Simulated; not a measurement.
# Phonons of InAs (F-43m) against volume

Aim: how do the optical modes of InAs (F-43m) move with volume?

Method: DFT LDA, scalar-relativistic, plane waves, PAW; PAW set soft_1.

The database entry behind the starting cell differs from later determinations by our own check (about 0.4 % short), so it need not match the best structure at ambient conditions.

## (1) The starting structure

Symmetry: F-43m, No. 216, cubic system. The conventional cell has a = 6.036 Å, b = 6.036 Å, c = 6.036 Å, α = 90.00°, β = 90.00°, γ = 90.00°. Nearest to As lie 4 In at 2.61 Å. Nearest to In lie 4 As at 2.61 Å. Farther neighbours are not listed.

Structure file:

```cif
data_structure
_symmetry_space_group_name_H-M 'F-43m'
_symmetry_Int_Tables_number 216
_cell_length_a 6.0360
_cell_length_b 6.0360
_cell_length_c 6.0360
_cell_angle_alpha 90.000
_cell_angle_beta 90.000
_cell_angle_gamma 90.000
_cell_volume 219.91
loop_
_atom_site_label
_atom_site_type_symbol
_atom_site_symmetry_multiplicity
_atom_site_Wyckoff_symbol
_atom_site_fract_x
_atom_site_fract_y
_atom_site_fract_z
_atom_site_occupancy
As1 As 4 c 0.25000 0.25000 0.25000 1
In1 In 4 a 0.00000 0.00000 0.00000 1
```

## (2) Relaxation

The cell and atoms are relaxed, since residual forces and stress would shift the frequencies.

input.yaml

```yaml
crystal:
  lattice:
    - [0.0, 3.018, 3.018]
    - [3.018, 0.0, 3.018]
    - [3.018, 3.018, 0.0]
  atoms:
    - { symbol: As, position: [0.75, 0.75, 0.75] }
    - { symbol: In, position: [0.0, 0.0, 0.0] }
kpoints:
  mp_grid: { grid: [12, 12, 12] }
hamiltonian:
  xc: lda
  pseudopotentials: { kind: paw, paw: { folder: soft_1 }, xc_functional: pbe }
scf:
  occupations: { method: gaussian, width: 0.1 }
output:
  forces: true
  stress: true
  eigenvalues: true
  write_density: true
  write_potential: true
  elf: true
  volumetric_format: npy
relax:
  adjacent_minimum: "off"
  f_tol: 0.005
  max_steps: 80
  cell: { stress_tol: 0.05 }
```

Run with:

```bash
dft run input.yaml --threads 4 --pin off --max-ram 10240MiB --backend cpu --events-out ev --progress --plain --runs-dir out
```

Numbers of over 12 decimals in the logs are rounded to 6 here.

The log of the run:

```text
Engine: dft, x86_64-unknown-linux-gnu
Pseudopotentials: kind: paw
Pseudopotential: As, paw, valence charge 15, recommended cutoff 420 eV (normal), soft_1/As.paw
Pseudopotential: In, paw, valence charge 13, recommended cutoff 420 eV (normal), soft_1/In.paw
Functional definition: SPW92
  exchange = slater_x
  correlation = pw_c
Crystal: 2 atoms, lattice volume = 54.978 Å³
Basis set: ecut = 420 eV, 1067 PW (Γ)
Bands: 18, of which v1, the nominal top of the filled ones, is band 14 counted from 1 (13 counted from 0)
Symmetry: 24 space group operations
Space group: F-43m (ITA 216), of the structure as read, at distance tolerance 3.8e-5 Å
k-points: 72 of 1728 (time reversal used)
Non-local potential: As, projectors of the file, l = 0: 2, l = 1: 2, l = 2: 3, l = 3: 1
Non-local potential: In, projectors of the file, l = 0: 2, l = 1: 2, l = 2: 2, l = 3: 1
PAW form: soft (Blöchl's): semilocal exchange-correlation on the pseudo side does not see the compensation charge
PAW frozen core: As, regenerated for the run's functional, and the local potential with it (the file was generated under x = pbe(κ = 0.804, μ = 0.219515), c = pbe(β = 0.066725))
PAW frozen core: In, regenerated for the run's functional, and the local potential with it (the file was generated under x = pbe(κ = 0.804, μ = 0.219515), c = pbe(β = 0.066725))
PAW one-centre angular grid: As, 590 points (default); XC on 64 Gauss nodes
PAW one-centre angular grid: In, 590 points (default); XC on 64 Gauss nodes
Initial density: superposition of atomic densities (chi_scale 0.1, normalization cell, long waves kept (reshape's long-wave potential 0.00 eV rms))
Initial wavefunctions: pseudopotential atomic-orbital guess
Functional: x = slater, c = lda
SCF iter   1: F=—  HF=-10231.428511 eV  |F-HF|=—  |Δ(HF+E_count)|=         —  Δρ=2.79e-2  dr2=3.80e-1  ethr=3.10e-3  ⟨swp⟩=6.0  Hψ=6483  notcnv=0
preconditioner: auto → none  [insulator: Δε(μ)=0.799 eV  Ē_g=14.686 eV  σ=0.100 eV  W_gap=0.80  n_scr=14 (ndim 8)  ℏωp=21.2 eV  f_vac=0.007  D(μ)=0.03/eV (n_scr^D=0)  ε∞_Penn≈3.1]
SCF iter   2: F=—  HF=-10231.320166 eV  |F-HF|=—  |Δ(HF+E_count)|=   1.08e-1  Δρ=1.24e-2  dr2=6.29e-2  ethr=1.36e-3  ⟨swp⟩=2.0  Hψ=2159  notcnv=0
SCF iter   3: F=—  HF=-10231.305444 eV  |F-HF|=—  |Δ(HF+E_count)|=   1.47e-2  Δρ=2.51e-3  dr2=7.75e-3  ethr=2.25e-4  ⟨swp⟩=2.6  Hψ=2371  notcnv=0
SCF iter   4: F=—  HF=-10231.302145 eV  |F-HF|=—  |Δ(HF+E_count)|=   3.30e-3  Δρ=6.61e-4  dr2=1.15e-4  ethr=2.77e-5  ⟨swp⟩=2.0  Hψ=2305  notcnv=0
SCF iter   5: F=—  HF=-10231.302170 eV  |F-HF|=—  |Δ(HF+E_count)|=   2.53e-5  Δρ=1.75e-4  dr2=5.70e-6  ethr=4.10e-7  ⟨swp⟩=3.0  Hψ=2305  notcnv=0
SCF iter   6: F=—  HF=-10231.302173 eV  |F-HF|=—  |Δ(HF+E_count)|=   2.99e-6  Δρ=1.24e-5  dr2=3.42e-8  ethr=3.57e-10  ⟨swp⟩=8.3  Hψ=9766  notcnv=0
SCF iter   7: F=-10231.302173 eV  HF=-10231.302173 eV  |F-HF|=1.57e-8  |Δ(HF+E_count)|=   1.79e-8  Δρ=4.62e-6  dr2=1.05e-8  ethr=1.22e-10  ⟨swp⟩=8.1  Hψ=8269  notcnv=0
SCF 1 converged in 7 iterations: F = -10231.302173 eV  dr2 = 1.05e-8
  greatest PAW one-centre occupation: 0.999 electrons in one spin orbital (limit 2), on the As atom at site 0 (counted from 0), in its partial waves of l = 2
relax step   1: F+E_penalty+E_count = -10231.30217341 eV  Δ(F+E_penalty+E_count) = +0.000e0 eV  max|allowed force component| = 1.162e-16 eV/Å  Δτ_max = 0.0000 Å  P = -0.302 GPa  Ω = 54.978 Å³  (7 SCF iters, dr2 threshold 1.00e-7 eV, accepted)
Crystal: 2 atoms, lattice volume = 54.604 Å³
Initial density: handed on by an earlier stage of this run
Initial wavefunctions: those handed on with the density
iter 1 solved again at ethr=2.23e-7 eV; its pass at ethr=3.10e-3 eV (dr2=6.26e-5 eV) is discarded
SCF iter   1: F=—  HF=-10231.302474 eV  |F-HF|=—  |Δ(HF+E_count)|=         —  Δρ=2.57e-4  dr2=5.31e-5  ethr=2.23e-7  ⟨swp⟩=2.0  Hψ=7413  notcnv=0
preconditioner: auto → none  [insulator: Δε(μ)=0.728 eV  Ē_g=14.678 eV  σ=0.100 eV  W_gap=0.79  n_scr=14 (ndim 8)  ℏωp=21.3 eV  f_vac=0.084  D(μ)=0.03/eV (n_scr^D=0)  ε∞_Penn≈3.1]
SCF iter   2: F=—  HF=-10231.302460 eV  |F-HF|=—  |Δ(HF+E_count)|=   1.37e-5  Δρ=1.08e-4  dr2=5.90e-6  ethr=1.90e-7  ⟨swp⟩=2.0  Hψ=1558  notcnv=0
SCF iter   3: F=—  HF=-10231.302459 eV  |F-HF|=—  |Δ(HF+E_count)|=   9.73e-7  Δρ=3.80e-5  dr2=8.66e-7  ethr=2.11e-8  ⟨swp⟩=2.0  Hψ=2304  notcnv=0
SCF iter   4: F=-10231.302459 eV  HF=-10231.302459 eV  |F-HF|=4.45e-9  |Δ(HF+E_count)|=   1.27e-7  Δρ=8.15e-6  dr2=1.82e-8  ethr=7.14e-10  ⟨swp⟩=9.9  Hψ=9523  notcnv=0
SCF 2 converged in 4 iterations: F = -10231.302459 eV  dr2 = 1.82e-8
  Residual-converged pass: ⟨swp⟩=1.0  Hψ=1584  notcnv=0  max |occ|·‖R‖ = 7.0e-9 eV (tolerance 1.0e-8 eV)  dr2=1.82e-8  dr2_onsite=7.96e-9  max |Δocc| = 1.9e-11
relax step   2: F+E_penalty+E_count = -10231.30245919 eV  Δ(F+E_penalty+E_count) = -2.858e-4 eV  max|allowed force component| = 4.713e-17 eV/Å  Δτ_max = 0.0000 Å  P = +0.106 GPa  Ω = 54.604 Å³  energy of the carried Pulay correction = +5.320e-5 eV  (4 SCF iters, dr2 threshold 2.00e-7 eV, accepted)
Crystal: 2 atoms, lattice volume = 54.700 Å³
iter 1 solved again at ethr=1.44e-8 eV; its pass at ethr=3.10e-3 eV (dr2=4.04e-6 eV) is discarded
SCF iter   1: F=—  HF=-10231.302478 eV  |F-HF|=—  |Δ(HF+E_count)|=         —  Δρ=6.51e-5  dr2=3.55e-6  ethr=1.44e-8  ⟨swp⟩=2.0  Hψ=7317  notcnv=0
preconditioner: auto → none  [insulator: Δε(μ)=0.722 eV  Ē_g=14.671 eV  σ=0.100 eV  W_gap=0.79  n_scr=14 (ndim 8)  ℏωp=21.3 eV  f_vac=0.086  D(μ)=0.03/eV (n_scr^D=0)  ε∞_Penn≈3.1]
SCF iter   2: F=—  HF=-10231.302477 eV  |F-HF|=—  |Δ(HF+E_count)|=   1.01e-6  Δρ=2.62e-5  dr2=3.67e-7  ethr=1.27e-8  ⟨swp⟩=2.0  Hψ=1562  notcnv=0
SCF iter   3: F=—  HF=-10231.302477 eV  |F-HF|=—  |Δ(HF+E_count)|=   8.69e-8  Δρ=9.71e-6  dr2=5.42e-8  ethr=1.31e-9  ⟨swp⟩=2.0  Hψ=2300  notcnv=0
SCF iter   4: F=-10231.302477 eV  HF=-10231.302477 eV  |F-HF|=1.15e-10  |Δ(HF+E_count)|=   1.00e-8  Δρ=1.82e-6  dr2=9.60e-10  ethr=9.99e-11  ⟨swp⟩=7.8  Hψ=6907  notcnv=0
SCF 3 converged in 4 iterations: F = -10231.302477 eV  dr2 = 9.60e-10
relax step   3: F+E_penalty+E_count = -10231.30247685 eV  Δ(F+E_penalty+E_count) = -1.766e-5 eV  max|allowed force component| = 2.909e-17 eV/Å  Δτ_max = 0.0000 Å  P = -0.001 GPa  Ω = 54.700 Å³  energy of the carried Pulay correction = +3.944e-5 eV  (4 SCF iters, dr2 threshold 2.80e-8 eV, accepted)
Initial wavefunctions: pseudopotential atomic-orbital guess (no wavefunctions were taken with the density)
iter 1 solved again at ethr=6.82e-8 eV; its pass at ethr=3.10e-3 eV (dr2=1.91e-5 eV) is discarded
SCF iter   1: F=—  HF=-10231.302436 eV  |F-HF|=—  |Δ(HF+E_count)|=         —  Δρ=5.01e-6  dr2=2.59e-9  ethr=6.82e-8  ⟨swp⟩=3.0  Hψ=10006  notcnv=0
eigensolver tolerance schedule: the retry pair's looser diagonalisation over-reported the residual by 7385.32 of it (diagonalisation noise at 0.19 of the residual, at the tolerance the schedule requests for it); recorded, not acted on — ethr = c·dr2/N_el stays at c = 1.0e-1
SCF iter   2: F=—  HF=-10231.302436 eV  |F-HF|=—  |Δ(HF+E_count)|=   6.83e-7  Δρ=2.61e-6  dr2=9.35e-10  ethr=9.24e-12  ⟨swp⟩=3.0  Hψ=2702  notcnv=0
SCF iter   3: F=—  HF=-10231.302436 eV  |F-HF|=—  |Δ(HF+E_count)|=  5.93e-10  Δρ=5.69e-7  dr2=1.36e-10  ethr=3.34e-12  ⟨swp⟩=2.9  Hψ=1930  notcnv=0
SCF iter   4: F=-10231.302436 eV  HF=-10231.302436 eV  |F-HF|=9.09e-12  |Δ(HF+E_count)|=  3.09e-11  Δρ=1.51e-7  dr2=7.67e-12  ethr=1.00e-12  ⟨swp⟩=4.0  Hψ=5972  notcnv=0
SCF 4 converged in 4 iterations: F = -10231.302436 eV  dr2 = 7.67e-12
relax step   4: F+E_penalty+E_count = -10231.30243580 eV  Δ(F+E_penalty+E_count) = +4.105e-5 eV  max|allowed force component| = 1.697e-17 eV/Å  Δτ_max = 0.0000 Å  P = -0.002 GPa  Ω = 54.700 Å³  stress off target by 1.52e-3 GPa  SCF on the basis re-selected at this cell (its energy is not comparable with the rows above)  (4 SCF iters)
basis re-selected at this cell: Δ(F+E_penalty+E_count) = +4.105e-5 eV, ΔP = -0.000 GPa vs the last step (what re-selecting the basis moved, of the pressure what is left beyond the Pulay correction that the steps carried, after the strain that the cell walked since its last selection, with what the two solves' SCF thresholds leave and, on support functions, any second-order correction that the steps lacked; it is no m [...]
SCF converged after 4 iterations
Free energy (F): -10231.302436 eV
Harris-Foulkes:  -10231.302436 eV  (|F-HF|=9.09e-12)
Internal energy: -10231.302286 eV  (E = F + TS)
E sigma→0 (E₀):  -10231.302361 eV
Entropy (-TS):   -0.000149 eV (-0.075 meV/atom)
Fermi energy:    7.556940 eV
--- Per-component energies (eV) ---
  E_band       = -323.908764
  E_kinetic    = 318.612271
  E_local      = -3471.973670  (includes V_loc(G=0)·N_el)
  E_nonlocal   = -59.464319
  E_hartree    = 1725.487375
  E_xc         = -212.397231
  E_vxc        = -164.759371  (∫ρ·V_xc dr)
  E_paw        = -6001.858079  (= ΣΔE_a)
  E_vpaw       = -397.298490  (= ΣTr[D̂ρ^β])
  E_aug_tail   = 0.000082  (compensation charges beyond the density's cutoff)
  E_ewald      = -2532.068478
  E_core_change = 2.359764  (= ΣΔE_core)
  E_smearing   = -0.000149  (= −TS)
  E_closure    = 0.000000  (closes the sum)
  Σ components = -10231.302436   (vs F -10231.302436, Δ=0.00e0)
--- Forces (eV/Å), atoms counted from 1 ---
  atom   1  As     0.00000000    -0.00000000    -0.00000000
  atom   2  In    -0.00000000     0.00000000     0.00000000
  max |Σ_I F_I| component: 3.31e-17 eV/Å
--- Stress (GPa, compression-positive) ---
       -0.001516       0.000000       0.000000
        0.000000      -0.001516       0.000000
        0.000000       0.000000      -0.001516
  P = ⅓ Tr σ = -0.0015 GPa (-0.015 kbar)
--- Band table (eV; the first three rows and the last of 72) ---
  k-point 0: bands = [... 10 lower, -4.5071, 7.1124, 7.4992, 7.4992, 7.4992, 11.3397, 11.3397, 11.3397]
  k-point 1: bands = [... 10 lower, -4.4324, 6.1301, 7.4048, 7.4048, 8.2213, 11.3622, 11.4776, 11.4776]
  k-point 2: bands = [... 10 lower, -4.2171, 4.8973, 7.1760, 7.1760, 8.6238, 11.7281, 11.7920, 11.7920]
  k-point 71: bands = [... 10 lower, -2.3912, 1.6729, 4.4770, 4.5506, 11.6601, 11.7171, 12.3976, 13.4863]
--- Relaxed structure (3 steps of the walk, 3 accepted, 1 SCFs on fresh bases) ---
  F+E_penalty+E_count = -10231.30243580 eV   max|allowed force component| = 1.697e-17 eV/Å   (the final SCF, on the basis selected at the relaxed cell)
  cell:  # Å, volume = 54.7002 Å³
    - [0, 3.012911660525, 3.012911660525]
    - [3.012911660525, 0, 3.012911660525]
    - [3.012911660525, 3.012911660525, 0]
  atoms:
    - { symbol: As, position: [0.75, 0.75, 0.75] }
    - { symbol: In, position: [0, 0, 0] }
```

It took 5.5 s on 4 threads of AMD EPYC 7B13 (Zen 3), shared host; peak memory 0.48 GiB; 20 s of CPU time.

Step by step:

| step | energy less that of the first step (eV) | largest force component (eV/Å) | pressure (GPa) | volume (Å³) |
| --- | --- | --- | --- | --- |
| 1 | 0.0000 | 0.0000 | -0.30 | 54.98 |
| 2 | -0.0003 | 0.0000 | 0.11 | 54.60 |
| 3 | -0.0003 | 0.0000 | 0.00 | 54.70 |
| 4* | -0.0003 | 0.0000 | 0.00 | 54.70 |

Relaxation steps marked * repeat the geometry before them on a plane-wave basis chosen anew for their cell, so energy and pressure can jump there.

The run keeps the 24 symmetry operations that it works with, so distortions that break them were not tested.

```csv
"conventional cell, symmetrised",before,after,change
a (Å),6.036,6.026,-0.2 %
b (Å),6.036,6.026,-0.2 %
c (Å),6.036,6.026,-0.2 %
volume (Å³/atom),27.49,27.35,-0.5 %
```

The relaxed structure:

```
As In
1.0
     0.00000    3.01291    3.01291
     3.01291    0.00000    3.01291
     3.01291    3.01291    0.00000
As In
1 1
Direct
  0.75000 0.75000 0.75000
  0.00000 0.00000 0.00000
```

Numbers from this step:

```
pressure          : -0.001516 GPa
volume per atom   : 27.35 Å³
gap on the k-mesh : 0 eV
```

ELF in the ac plane of a cell with a along [110], b along [-110] and c along [001] of the cube at fractional y = 0.000, with atoms of As and In within 0.2 Å of it. It is the smooth field of the valence electrons, not physical close to the nuclei.

Ten even steps from '_' (0.01) to '@' (0.71), each cell a mean:
```
__..----------------::____..----------------::__
::------::......::----::::------::......::----::
------::..______..::----------::..______..::----
--::::..__________..::::--::::..__________..::::
....________________........________________....
________________________________________________
__________......__________________......________
______..--==++==::____________..--==++==::______
____..==##%%%%##++--________..==##%%%%##++--____
__..==##%%%%%%%%%%++::____..==##%%%%%%%%%%++::__
..::**%%%%++==##%%##==....::**%%%%++==##%%##==..
::==%%@@**....==%%%%**--::==%%@@**....==%%%%**--
--==##@@##--::++@@@@++----==##@@##--::++@@@@++--
----++@@@@####%%@@##--------++@@@@####%%@@##----
..::--**@@@@@@@@##==::....::--**@@@@@@@@##==::..
____::--**######==--..______::--**######==--..__
```
Columns run along a (8.5 Å), rows up along c (6.0 Å), edges of the conventional cell, whose origin can differ from the input's. Atoms in or near the plane, at fractional coordinates: As at (0.75, 0.25), As at (0.25, 0.25), In at (0.50, 0.00), In at (0.00, 0.00).

Electrostatic potential energy in the ac plane of a cell with a along [110], b along [-110] and c along [001] of the cube at fractional y = 0.000, with atoms of As and In within 0.2 Å of it. With pseudopotentials it is smooth inside the atoms' cores, unlike the true potential.

Ten even steps from '_' (-30 eV) to '@' (12 eV), each cell a mean:
```
____--##@@@@@@@@%%++..______--##@@@@@@@@%%++..__
..::**%%@@@@@@@@@@##==....::**%%@@@@@@@@@@##==..
**##%%@@@@@@@@@@@@%%##****##%%@@@@@@@@@@@@%%##**
%%@@@@@@@@@@@@@@@@@@@@@@%%@@@@@@@@@@@@@@@@@@@@@@
@@@@@@@@@@@@@@@@@@@@@@@@@@@@@@@@@@@@@@@@@@@@@@@@
@@@@@@@@@@@@@@@@@@@@@@@@@@@@@@@@@@@@@@@@@@@@@@@@
@@@@@@@@@@@@@@@@@@@@@@@@@@@@@@@@@@@@@@@@@@@@@@@@
@@@@@@@@@@@@@@@@@@@@@@@@@@@@@@@@@@@@@@@@@@@@@@@@
@@@@@@@@@@%%%%@@@@@@@@@@@@@@@@@@@@%%%%@@@@@@@@@@
@@@@@@%%##++++**%%@@@@@@@@@@@@%%##++++**%%@@@@@@
@@@@@@##++##%%++**%%@@@@@@@@@@##++##%%++**%%@@@@
@@@@%%****@@@@%%++%%@@@@@@@@%%****@@@@%%++%%@@@@
%%%%%%**++@@@@##++%%%%%%%%%%%%**++@@@@##++%%%%%%
--++####++++**++**%%**==--++####++++**++**%%**==
__..==##%%##**##%%**::____..==##%%##**##%%**::__
____::##@@@@@@@@%%++________::##@@@@@@@@%%++____
```
Columns run along a (8.5 Å; values clipped at the 3rd and 97th percentile), rows up along c (6.0 Å), edges of the conventional cell, whose origin can differ from the input's. Atoms in or near the plane, at fractional coordinates: As at (0.75, 0.25), As at (0.25, 0.25), In at (0.50, 0.00), In at (0.00, 0.00).

Valence density in the ac plane of a cell with a along [110], b along [-110] and c along [001] of the cube at fractional y = 0.000, with atoms of As and In within 0.2 Å of it. It is the smooth field of the valence electrons, not physical close to the nuclei.

Ten steps, logarithmic in the rise over the least value, from '_' (0 e/Å³) to '@' (33 e/Å³), each cell a mean:
```
**++--..__________::==****++--..__________::==**
==--..____________..::====--..____________..::==
....________________........________________....
________________________________________________
________________________________________________
________________________________________________
________________________________________________
________________________________________________
__________....____________________....__________
________..::::....______________..::::....______
______..::****==::..__________..::****==::..____
____....==@@@@##::..________....==@@@@##::..____
......::==%%@@**::............::==%%@@**::......
--::....::--==--::....::--::....::--==--::....::
**==::..............--++**==::..............--++
##**--..________..::++**##**--..________..::++**
```
Columns run along a (8.5 Å), rows up along c (6.0 Å), edges of the conventional cell, whose origin can differ from the input's. Atoms in or near the plane, at fractional coordinates: As at (0.75, 0.25), As at (0.25, 0.25), In at (0.50, 0.00), In at (0.00, 0.00).

In this step the volume went from 27.49 to 27.35 Å³/atom.

## (3) Tight relaxation

At this level the gap closes at Γ, and partly filled states there would soften the modes. So, after a tight relaxation on a Γ-centred mesh that is not shown, the volume is relaxed again on 12×12×12 points shifted off Γ, the mesh of all runs that follow.

input.yaml

```yaml
crystal:
  lattice:
    - [0.0, 3.0129116605, 3.0129116605]
    - [3.0129116605, 0.0, 3.0129116605]
    - [3.0129116605, 3.0129116605, 0.0]
  atoms:
    - { symbol: As, position: [0.75, 0.75, 0.75] }
    - { symbol: In, position: [0.0, 0.0, 0.0] }
kpoints:
  mp_grid: { grid: [12, 12, 12], shift: [0.5, 0.5, 0.5] }
hamiltonian:
  xc: lda
  pseudopotentials: { kind: paw, paw: { folder: soft_1 }, xc_functional: pbe }
scf:
  occupations: { method: gaussian, width: 0.015 }
output:
  forces: true
  stress: true
  eigenvalues: true
relax:
  adjacent_minimum: "off"
  f_tol: 0.001
  max_steps: 60
  cell: { stress_tol: 0.01, fix: [shape] }
```

The log of the run:

```text
[...]
k-point 181: bands = [... 10 lower, -2.9568, 1.6471, 5.9293, 6.4053, 8.8639, 11.9039, 12.3294, 14.4356]
--- Relaxed structure (2 steps of the walk, 2 accepted, 1 SCFs on fresh bases) ---
[...]
cell:  # Å, volume = 54.6936 Å³
    - [0, 3.012789, 3.012789]
    - [3.012789, 0, 3.012789]
    - [3.012789, 3.012789, 0]
  atoms:
    - { symbol: As, position: [0.749981, 0.749981, 0.749981] }
    - { symbol: In, position: [1.864466603360149e-5, 1.8644666033601497e-5, 1.8644666033601494e-5] }
[key lines of the parts left out:]
SCF converged after 7 iterations
Free energy (F): -10231.302744 eV
Fermi energy:    7.657223 eV
P = ⅓ Tr σ = 0.0018 GPa (0.018 kbar)
```

The job ended after 9.8 s (4 threads; peak memory 0.57 GiB).

Little changed from the start: no atom moved by 0.005 Å and no cell edge by 0.1 %.

This step gave:

```yaml
pressure: 0.001819 GPa
gap_on_the_k_mesh: 0.3625 eV
```

The largest force component left is 0.48 meV/Å and the pressure is 0.002 GPa, within the tolerances set. The cell now holds 27.35 Å³/atom.

(Continued in part 2 of 2.)

[Logs are printed without paths, hosts, clocks, repeated set-up lines and the standing remarks that a program may print on its own settings, such as how far it seeks lower states.]

[Hosts, paths, dates, database ids (printed as entryN), source tags and the programs' standing remarks are cut or masked in the printed files.]
